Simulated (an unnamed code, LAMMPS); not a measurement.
# Molecular dynamics of liquid Na2CO3 at 1100 K (108 atoms), part 3 of 3

Aim: follow liquid Na2CO3 at 1100 K (108 atoms) for a short time with forces from DFT, then look at structure and electrons in the last frame.

unnamed code; Kohn-Sham DFT, PBE, PAW (set soft_2), plane waves.

The cell: 18 C, 54 O and 36 Na. The network of bonds at the start is that of the classical potential that made the cell. The Brillouin zone is sampled at Γ only, in a cell whose shortest periodic width is 12 Å.

So far, density (g/cm³): step 5 (local order late in the run) 1.99.

### Step 6. Single point at the last frame

The last frame is solved once more, with the analyses that the dynamics left out.

input.yaml

```yaml
crystal:
  lattice:
    - [11.6842, 0.0, 0.0]
    - [0.0, 11.6842, 0.0]
    - [0.0, 0.0, 11.6842]
  atoms:
    - { symbol: C, position: [0.59449, 0.7225, 0.03731] }
    - { symbol: O, position: [0.67755, 0.80278, 0.07859] }
    - { symbol: O, position: [0.5944, 0.65068, 0.95564] }
    - { symbol: O, position: [0.50882, 0.7206, 0.11075] }
    - { symbol: C, position: [0.43268, 0.78253, 0.71363] }
    - { symbol: O, position: [0.33106, 0.74676, 0.75371] }
    - { symbol: O, position: [0.51523, 0.82416, 0.78282] }
    - { symbol: O, position: [0.4537, 0.75123, 0.6096] }
    - { symbol: C, position: [0.50468, 0.57142, 0.32104] }
    - { symbol: O, position: [0.58065, 0.63692, 0.36503] }
    - { symbol: O, position: [0.52368, 0.48369, 0.24258] }
    - { symbol: O, position: [0.3967, 0.58928, 0.35465] }
    - { symbol: C, position: [0.23304, 0.30996, 0.22584] }
    - { symbol: O, position: [0.14944, 0.23908, 0.19202] }
    - { symbol: O, position: [0.23286, 0.41638, 0.20476] }
    - { symbol: O, position: [0.29652, 0.26549, 0.30951] }
    - { symbol: C, position: [0.63459, 0.33809, 0.89162] }
    - { symbol: O, position: [0.57757, 0.33129, 0.98439] }
    - { symbol: O, position: [0.67713, 0.44434, 0.85883] }
    - { symbol: O, position: [0.67242, 0.25452, 0.8272] }
    - { symbol: C, position: [0.82223, 0.84371, 0.45104] }
    - { symbol: O, position: [0.82047, 0.84894, 0.34546] }
    - { symbol: O, position: [0.80082, 0.74326, 0.49459] }
    - { symbol: O, position: [0.86146, 0.93142, 0.51278] }
    - { symbol: C, position: [0.15634, 0.83571, 0.13503] }
    - { symbol: O, position: [0.06614, 0.78845, 0.16931] }
    - { symbol: O, position: [0.18185, 0.94886, 0.15964] }
    - { symbol: O, position: [0.23412, 0.77491, 0.08714] }
    - { symbol: C, position: [0.24798, 0.51669, 0.93013] }
    - { symbol: O, position: [0.23955, 0.41652, 0.88406] }
    - { symbol: O, position: [0.32189, 0.54793, 0.98549] }
    - { symbol: O, position: [0.17186, 0.58683, 0.8964] }
    - { symbol: C, position: [0.01928, 0.26586, 0.71169] }
    - { symbol: O, position: [0.98938, 0.15635, 0.71123] }
    - { symbol: O, position: [0.11408, 0.30497, 0.64564] }
    - { symbol: O, position: [0.9409, 0.33746, 0.74471] }
    - { symbol: C, position: [0.49039, 0.97925, 0.33453] }
    - { symbol: O, position: [0.49989, 0.08392, 0.28208] }
    - { symbol: O, position: [0.58375, 0.94509, 0.38617] }
    - { symbol: O, position: [0.40447, 0.90485, 0.33393] }
    - { symbol: C, position: [0.33112, 0.065, 0.96047] }
    - { symbol: O, position: [0.36171, 0.1507, 0.02029] }
    - { symbol: O, position: [0.38991, 0.97368, 0.96213] }
    - { symbol: O, position: [0.2353, 0.06334, 0.88276] }
    - { symbol: C, position: [0.85736, 0.14555, 0.0744] }
    - { symbol: O, position: [0.92326, 0.16316, 0.98146] }
    - { symbol: O, position: [0.7757, 0.2157, 0.08164] }
    - { symbol: O, position: [0.87231, 0.07361, 0.15532] }
    - { symbol: C, position: [0.78032, 0.33709, 0.44312] }
    - { symbol: O, position: [0.82378, 0.24236, 0.49456] }
    - { symbol: O, position: [0.75648, 0.43546, 0.51227] }
    - { symbol: O, position: [0.7601, 0.33298, 0.3334] }
    - { symbol: C, position: [0.90024, 0.50591, 0.07844] }
    - { symbol: O, position: [0.93343, 0.5162, 0.97689] }
    - { symbol: O, position: [0.93088, 0.41682, 0.13666] }
    - { symbol: O, position: [0.83724, 0.58752, 0.13107] }
    - { symbol: C, position: [0.19065, 0.99382, 0.53979] }
    - { symbol: O, position: [0.14935, 0.89128, 0.54179] }
    - { symbol: O, position: [0.28321, 0.02448, 0.61417] }
    - { symbol: O, position: [0.15482, 0.0676, 0.46278] }
    - { symbol: C, position: [0.44473, 0.36978, 0.60592] }
    - { symbol: O, position: [0.48701, 0.2769, 0.56519] }
    - { symbol: O, position: [0.49674, 0.43822, 0.68442] }
    - { symbol: O, position: [0.34548, 0.4029, 0.58332] }
    - { symbol: C, position: [0.10823, 0.5838, 0.45629] }
    - { symbol: O, position: [0.03759, 0.50794, 0.39038] }
    - { symbol: O, position: [0.09697, 0.59199, 0.56495] }
    - { symbol: O, position: [0.16923, 0.657, 0.40579] }
    - { symbol: C, position: [0.87698, 0.84867, 0.83576] }
    - { symbol: O, position: [0.97757, 0.85616, 0.78721] }
    - { symbol: O, position: [0.85651, 0.76696, 0.90516] }
    - { symbol: O, position: [0.80131, 0.93956, 0.81802] }
    - { symbol: Na, position: [0.33117, 0.17339, 0.48757] }
    - { symbol: Na, position: [0.05557, 0.9338, 0.30217] }
    - { symbol: Na, position: [0.0832, 0.72729, 0.93983] }
    - { symbol: Na, position: [0.49554, 0.51954, 0.8723] }
    - { symbol: Na, position: [0.0663, 0.04944, 0.01473] }
    - { symbol: Na, position: [0.33016, 0.61672, 0.16601] }
    [... 24 atom lines left out ...]
    - { symbol: Na, position: [0.71985, 0.07665, 0.44079] }
    - { symbol: Na, position: [0.71222, 0.41387, 0.14847] }
    - { symbol: Na, position: [0.38264, 0.77267, 0.9572] }
    - { symbol: Na, position: [0.64265, 0.92764, 0.9245] }
    - { symbol: Na, position: [0.80263, 0.6133, 0.34786] }
    - { symbol: Na, position: [0.03879, 0.77244, 0.62184] }
kpoints:
  mp_grid: { grid: [1, 1, 1] }
hamiltonian:
  xc: pbe
scf:
  occupations: { method: fixed }
output:
  forces: true
  stress: true
  populations: true
  dos:
    method: { smearing: { sigma: 0.1 } }
    de: 0.1
    projected: { site_lists: { C: [C], Na: [Na], O: [O] } }
  eigenvalues: true
  write_density: true
  write_potential: true
  volumetric_format: npy
```

The run is started by

```
$ dft run input.yaml --threads 4 --pin off --max-ram 8192MiB --backend cpu --events-out ev --progress --plain --runs-dir out
```

Numbers of over 12 decimals in the logs are rounded to 6 here.

The program printed:

```text
[...]
Crystal: 108 atoms, lattice volume = 1595.133 Å³
Basis set: ecut = 420 eV, 31343 PW (Γ), exchange–correlation on 160×160×160 points (8 copies of the dense FFT grid, shifted against one another)
Bands: 468, of which v1, the nominal top of the filled ones, is band 360 counted from 1 (359 counted from 0)
Symmetry: 1 space group operations
[...]
k-points: 1
[...]
SCF iter   1: F=—  HF=-88702.952273 eV  |F-HF|=—  |Δ(HF+E_count)|=         —  Δρ=2.68e-3  dr2=2.45e-1  ethr=1.77e-3  ⟨swp⟩=5.0  Hψ=1575  notcnv=0  defer=105
[...]
SCF iter  10: F=-88702.897096 eV  HF=-88702.897096 eV  |F-HF|=2.33e-8  |Δ(HF+E_count)|=   1.49e-7  Δρ=2.21e-6  dr2=7.20e-8  ethr=1.39e-11  ⟨swp⟩=18.0  Hψ=3807  notcnv=0
SCF 1 converged in 10 iterations: F = -88702.897096 eV  dr2 = 7.20e-8
[...]
WARN: The input density's exchange-correlation potential varies sharply where the density is thin. Do not read a vacuum level from v_tot or v_xc, or from such a field of the output density. On a cell that repeats whose density bears no net charge and no dipole along the vacuum's axis use v_es (v_loc + v_h of the components); [...]
SCF converged after 10 iterations
Free energy (F): -88702.897096 eV
[...]
Internal energy: -88702.897096 eV  (E = F + TS)
E sigma→0 (E₀):  -88702.897096 eV
Fermi energy:    3.132448 eV
[...]
--- Forces (eV/Å), atoms counted from 1 ---
  atom   1  C     -0.72213590     1.18132786     4.79947092
  atom   2  O     -1.41649673    -1.92310326    -2.62482251
  atom   3  O      1.09498112     1.63984406    -0.30318848
  atom   4  O     -0.04442263    -0.00146289    -1.10813045
  atom   5  C      0.84805253    -2.76822014     1.33508475
  atom   6  O      1.25977392     1.51193191     0.49850308
  atom   7  O     -2.08690883     0.14066569    -1.92075604
  atom   8  O      0.72914371     0.50622311    -0.38905036
  atom   9  C     -1.09985138    -1.93281211    -1.25580337
  atom  10  O      0.51405139    -2.12841105     0.21153331
  atom  11  O     -0.18238121     2.10244178     2.36565563
  atom  12  O      1.08168842    -0.22529617    -0.30096382
  atom  13  C     -3.13170782    -2.87572439     3.52032574
  atom  14  O      1.21296559     1.31251682    -0.85071869
[...]
atom 107  Na    -0.23832742    -0.37424333     0.17465455
  atom 108  Na    -0.68463588    -0.21055577    -0.10677753
  max |Σ_I F_I| component: 2.47e-4 eV/Å
--- Stress (GPa, compression-positive) ---
       -0.233512      -1.148502      -0.658241
       -1.148501      -2.012663      -1.388648
       -0.658241      -1.388649      -0.279899
  P = ⅓ Tr σ = -0.8420 GPa (-8.420 kbar)
--- Band table (eV) ---
[...]
--- Löwdin populations: 108 sites ---
  site symbol       q [e]
     0      C      3.3957
     1      O      6.7383
     2      O      6.5852
[...]
107     Na      8.2006
  spilling = 0.006233 (of n_electrons = 720.000000)
```

Elapsed: 32 s, on 4 threads of Arm Neoverse V2, shared host; peak memory 2.2 GiB; 2 min of CPU time.

The program notes that the exchange-correlation potential is rough where the density is thin.

The run gave:

- free energy: -88702.8971 eV
- free energy per atom: -821.3231 eV/atom
- SCF cycles: 10
- pressure: -0.842 GPa
- r.m.s. force component: 1.536 eV/Å
- longest force: 12.52 eV/Å
- Fermi energy: 3.132 eV
- gap (highest filled to lowest empty level): 1.829 eV
- spilling of the projection: 0.006233

Neighbours are counted within 3.09 Å (O-Na), 1.73 Å (O-C), the cutoffs taken from the dynamics.

Length of the force by element and coordination:

| element | coordination | atoms | mean length of the force (eV/Å) | spread | least | most |
| --- | --- | --- | --- | --- | --- | --- |
| C | all | 18 | 3.39 | 2.10 | 0.929 | 10.5 |
| Na | all | 36 | 0.730 | 0.414 | 0.0723 | 1.90 |
| Na | 3 | 1 | 0.675 | 0 | 0.675 | 0.675 |
| Na | 4 | 9 | 0.716 | 0.379 | 0.286 | 1.70 |
| Na | 5 | 11 | 0.555 | 0.280 | 0.0723 | 1.01 |
| Na | 6 | 13 | 0.908 | 0.479 | 0.202 | 1.90 |
| Na | 7 | 2 | 0.614 | 0.352 | 0.261 | 0.966 |
| O | all | 54 | 2.30 | 1.76 | 0.169 | 12.5 |
| O | 2 | 1 | 1.97 | 0 | 1.97 | 1.97 |
| O | 3 | 4 | 1.86 | 0.603 | 0.854 | 2.46 |
| O | 4 | 23 | 2.12 | 1.20 | 0.330 | 4.52 |
| O | 5 | 22 | 2.61 | 2.40 | 0.169 | 12.5 |
| O | 6 | 4 | 2.12 | 0.748 | 1.42 | 3.36 |

Löwdin charges by element and coordination (they lack the spilled electrons, 0.042 e an atom on average):

| element | coordination | atoms | mean charge (e) | spread | least | most |
| --- | --- | --- | --- | --- | --- | --- |
| C | all | 18 | 0.624 | 0.0258 | 0.587 | 0.676 |
| Na | all | 36 | 0.790 | 0.0112 | 0.770 | 0.818 |
| Na | 3 | 1 | 0.793 | 0 | 0.793 | 0.793 |
| Na | 4 | 9 | 0.796 | 0.0105 | 0.782 | 0.817 |
| Na | 5 | 11 | 0.795 | 0.0103 | 0.782 | 0.818 |
| Na | 6 | 13 | 0.783 | 0.007 | 0.770 | 0.794 |
| Na | 7 | 2 | 0.774 | 1.0e-4 | 0.774 | 0.774 |
| O | all | 54 | -0.651 | 0.0545 | -0.789 | -0.543 |
| O | 2 | 1 | -0.595 | 0 | -0.595 | -0.595 |
| O | 3 | 4 | -0.646 | 0.0455 | -0.705 | -0.578 |
| O | 4 | 23 | -0.640 | 0.0495 | -0.735 | -0.565 |
| O | 5 | 22 | -0.666 | 0.0576 | -0.789 | -0.543 |
| O | 6 | 4 | -0.654 | 0.0543 | -0.731 | -0.597 |

Density of states as counts of states in windows of 1 eV (from the Fermi level), total and the larger projections:

| from (eV) | to (eV) | total | O p | Na s | C p | O s |
| --- | --- | --- | --- | --- | --- | --- |
| -14 | -10 | 0.0 | 0.0 | 0.0 | 0.0 | 0.0 |
| -10 | -9 | 6.8 | 3.7 | 0.3 | 0.0 | 1.9 |
| -9 | -8 | 25.1 | 13.8 | 0.9 | 0.2 | 7.1 |
| -8 | -7 | 40.2 | 25.3 | 0.8 | 8.1 | 4.9 |
| -7 | -6 | 58.8 | 37.3 | 0.7 | 14.1 | 5.8 |
| -6 | -5 | 13.1 | 8.1 | 0.1 | 3.6 | 1.1 |
| -5 | -4 | 0.0 | 0.0 | 0.0 | 0.0 | 0.0 |
| -4 | -3 | 52.7 | 49.8 | 1.8 | 0.2 | 0.2 |
| -3 | -2 | 76.1 | 73.5 | 1.1 | 0.2 | 0.1 |
| -2 | -1 | 39.1 | 38.3 | 0.2 | 0.1 | 0.0 |
| -1 | 0 | 11.4 | 11.3 | 0.1 | 0.0 | 0.0 |
| 0 | 1 | 0.6 | 0.6 | 0.0 | 0.0 | 0.0 |
| 1 | 2 | 2.0 | 0.1 | 1.4 | 0.1 | 0.4 |
| 2 | 3 | 7.6 | 1.6 | 3.4 | 1.5 | 0.4 |
| 3 | 4 | 22.6 | 4.9 | 9.2 | 5.3 | 1.0 |
| 4 | 5 | 33.8 | 8.0 | 11.5 | 8.9 | 1.0 |

With fixed occupations the program's Fermi level is the highest filled level; weight inside the gap is the broadening of levels at its edges.

Between -26 and -14 eV lie 324 more states.

The stored curve holds about 648 of the 720 electrons; the rest, give or take the few that broadening carries across the Fermi level, lie in deeper levels below its range.

The levels nearest the highest filled one (over half full), pooled over k-points and spins:

| level less the highest filled one (eV) | occupation |
| --- | --- |
| -0.725 | 2 |
| -0.709 | 2 |
| -0.642 | 2 |
| -0.527 | 2 |
| -0.475 | 2 |
| 0 | 2 |
| 1.83 | 0 |
| 2.64 | 0 |
| 2.73 | 0 |
| 2.85 | 0 |
| 3.00 | 0 |
| 3.12 | 0 |

Electrostatic potential energy in the ac plane at fractional y = 0.581, with atoms of C and O and Na within 0.2 Å of it. With pseudopotentials it is smooth inside the atoms' cores, unlike the true potential.

Ten even steps from '0' (-44 eV) to '9' (8 eV), each cell a mean:
```
999998888523799999999998745799889
999962257778999889999998401689999
999940048899998777899999755899999
999985589999998877899999988999999
998999999999999888999999999999999
988899999999999999999999999999999
999999999888899999999999999999999
999999988534789999999999999999999
999899987100589988788999999999999
984138998423788862137899999999999
971017998888888850016899999999999
985137999999999885468999999999999
972004899999999998899999999999999
984015899999989999999999998899999
988778999998424777778999864578999
999999999997101300468999840168999
999899999999656300489999875588999
986468899999999866899999998899999
860006888877899999999999999999999
862027888621589999999999998558999
987778888743689999999999994004899
999999999888899999999999996226889
999999999988999999999999999888899
999999999744899999999999988999999
```
Columns run along a (11.7 Å; values clipped at the 3rd and 97th percentile), rows up along c (11.7 Å). Atoms in or near the plane, at fractional coordinates: C at (0.50, 0.32), O at (0.40, 0.35), O at (0.17, 0.90), O at (0.84, 0.13), C at (0.11, 0.46), O at (0.10, 0.56), Na at (0.31, 0.63), Na at (0.55, 0.56), Na at (0.10, 0.21).

Valence density in the ac plane at fractional y = 0.581, with atoms of C and O and Na within 0.2 Å of it. It is the smooth field of the valence electrons, not physical close to the nuclei.

Ten steps, logarithmic in the rise over the least value, from '0' (0 e/Å³) to '9' (16 e/Å³), each cell a mean:
```
100123333566420001233211465212332
001256653343210011222111688411221
001367763211000232111001355200000
000245532100000122100000000000000
000011110000000000000000000000000
000000000000000000000000000000000
000000000010000000000000000000000
000000001576200000000000000000000
012321003898500001210000000000000
136763101576300037862000000000000
147764100111000048983000000000000
135653100000000025641000000000000
124554210000000000110000000000000
234554310001232111221100001000001
233333210013675433443200136520001
122111110024776555543210168730001
011100000013555445432100135420000
015641000001122233210000001100000
048983000133200111100000001221000
037872000377510000000000024553100
001210000266410000000000136775310
000000000122100000000000025665310
000000001233100000000000012332221
100000012465410000111100011112332
```
Columns run along a (11.7 Å), rows up along c (11.7 Å). Atoms in or near the plane, at fractional coordinates: C at (0.50, 0.32), O at (0.40, 0.35), O at (0.17, 0.90), O at (0.84, 0.13), C at (0.11, 0.46), O at (0.10, 0.56), Na at (0.31, 0.63), Na at (0.55, 0.56), Na at (0.10, 0.21).

Mean Löwdin charges: C +0.62, Na +0.79, O -0.65 e (they miss 0.62 % of the electrons, so they add up to more than the cell's charge). The largest share in the top eV of filled states is O p (99 % of the projected weight), and in the lowest eV of empty states Na s (49 % of the projected weight).

Local excerpt of 12 atoms (numbers count through the whole input) about Na103, which has 3 bonded neighbours where the commonest count for Na is 6; x, y, z are measured from there.

| atom | x | y | z | distance (Å) | bonds | Löwdin charge (e) | Fx | Fy | Fz (eV/Å) |
| --- | --- | --- | --- | --- | --- | --- | --- | --- | --- |
| Na103 | 0.00 | 0.00 | 0.00 | 0.00 | 3 | 0.79 | 0.15 | -0.16 | -0.64 |
| O39 | -1.59 | -1.54 | -0.64 | 2.30 | 3 | -0.64 | -0.20 | 0.76 | 0.34 |
| O50 | 1.21 | 1.94 | 0.63 | 2.37 | 5 | -0.68 | -0.58 | 1.84 | -0.52 |
| O24 | 1.65 | -1.70 | 0.84 | 2.51 | 5 | -0.71 | -1.18 | -0.22 | 0.18 |
| C21 | 1.20 | -2.72 | 0.12 | 2.98 | 3 | 0.65 | 1.73 | -1.07 | 1.58 |
| O22 | 1.18 | -2.66 | -1.11 | 3.11 | 5 | -0.60 | 0.05 | 0.86 | -3.83 |
| C49 | 0.71 | 3.04 | 0.03 | 3.12 | 3 | 0.59 | -0.66 | 0.55 | 0.94 |
| Na96 | 2.91 | 0.17 | 1.16 | 3.14 | 4 | 0.79 | -0.21 | 0.07 | -0.63 |
| C37 | -2.68 | -1.14 | -1.24 | 3.17 | 3 | 0.63 | 0.84 | -1.59 | 0.44 |
| O38 | -2.57 | 0.08 | -1.85 | 3.17 | 4 | -0.73 | -1.56 | -1.26 | 0.61 |
| O52 | 0.47 | 3.00 | -1.25 | 3.28 | 3 | -0.58 | 0.27 | 0.60 | 1.98 |
| Na87 | -0.69 | -2.50 | 2.17 | 3.38 | 5 | 0.80 | 0.07 | -0.40 | -0.06 |

The column of bonds counts only the pairs O-Na within 3.09 Å, O-C within 1.73 Å; other neighbours, such as metal atoms beside each other in a compound, aren't counted, and periodic images can show an atom twice.

### Step 7. What came out

```yaml
mean_temperature_second_half: 1224 K
temperature_swing_second_half: 123.2 K
slope_of_the_conserved_energy_against_time_by_least_squares: -0.854 meV/atom/ps
free_energy_per_atom: -821.3231 eV/atom
pressure: -0.842 GPa
r_m_s_force_component: 1.536 eV/Å
spacing_of_highest_filled_and_lowest_empty_level: 1.829 eV
wall_time_of_the_3_dft_runs: 39 min
```

Over the second half of 176 fs the temperature averages 1224 K with swings of 123 K r.m.s. The conserved energy stays within 0.83 meV/atom, peak to peak. The count of bonds goes from 245 in the first frame to 240 in the last, by one set of cutoffs: 48 pairs passed out of them and 43 came within. The run spans 0.18 ps, too short for its means to be equilibrium values. Counting bonds as in the table, all C atoms have 3, 36 % of Na atoms have 6 and 43 % of O atoms have 4 bonded neighbours. Between filled and empty levels lie 1.83 eV (at Γ alone); a semilocal functional tends to put such gaps too low. In a disordered cell it changes from sample to sample and from frame to frame.

What to keep in mind: The network of bonds at the start is that of the classical potential that made the cell; in DFT 48 of its 245 bonded pairs passed out of the cutoffs and 43 came within them. The pressure of a single frame lacks the kinetic term, about 1.1 GPa here.

[Logs are printed without paths, hosts, clocks, repeated set-up lines and the standing remarks that a program may print on its own settings, such as how far it seeks lower states.]

[Hosts, paths, dates, database ids (printed as entryN), source tags and the programs' standing remarks are cut or masked in the printed files.]
